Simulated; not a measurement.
Entries from a set of simulations; values are calculated unless marked as measured.

```
Stack of 1T-ZnBr2 under Hf2CO2 MXene, shifted by two thirds of the diagonal in a
1.0
     3.35844    0.00000    0.00000
    -1.67922    2.90850    0.00000
     0.00000    0.00000   28.71370
Br Zn O Hf C
2 1 2 2 1
Direct
  0.66667 0.33333 0.31344
  0.33333 0.66667 0.42725
  0.00000 0.00000 0.37047
  0.00000 0.00000 0.52984
  0.33333 0.66667 0.68656
  0.33333 0.66667 0.56062
  0.00000 0.00000 0.65554
  0.66667 0.33333 0.60808
# method: plane-wave DFT, PBE-D3(BJ), built-in PAW (and 4 further levels or steps)
# program: unnamed code
# settings of one run: cutoff 420 eV, 18×18×1 k-mesh, smearing width 0.05 eV, 2 layers, PAW set soft 2
# cost: 12 runs, 30 min in all on 4 threads of Arm Neoverse V1, shared host (the runs of this entry)
# notes: The program’s warnings: xc potential rough in thin density. Semilocal functionals give gaps that are too small, and excitons are not included. The field series itself is without spin-orbit coupling. The MXene’s terminations sit over the metal atoms of its far layer; the site over carbon or nitrogen, which some compounds prefer, was not run.
# gap without field: 1.17 eV
# ionisation energy, upper face: 5.22 eV
# electron affinity, upper face: 4.05 eV
# step between the vacuum levels: 0.208 eV
# equivalent conductor thickness, atoms held: 10.5 Å
# equivalent conductor thickness, atoms relaxed: 11.5 Å
# largest split over 2k that stays linear in k at 0.2 V/Å: 0.0663 eV Å
```

[Logs are printed without paths, hosts, clocks, repeated set-up lines and the standing remarks that a program may print on its own settings, such as how far it seeks lower states.]

[Hosts, paths, dates, database ids (printed as entryN), source tags and the programs' standing remarks are cut or masked in the printed files.]

[Maps of the electrostatic potential energy from the program leave out the sawtooth potential of an applied field or a dipole correction, so their vacuum need not be flat; planar profiles and work functions include it.]
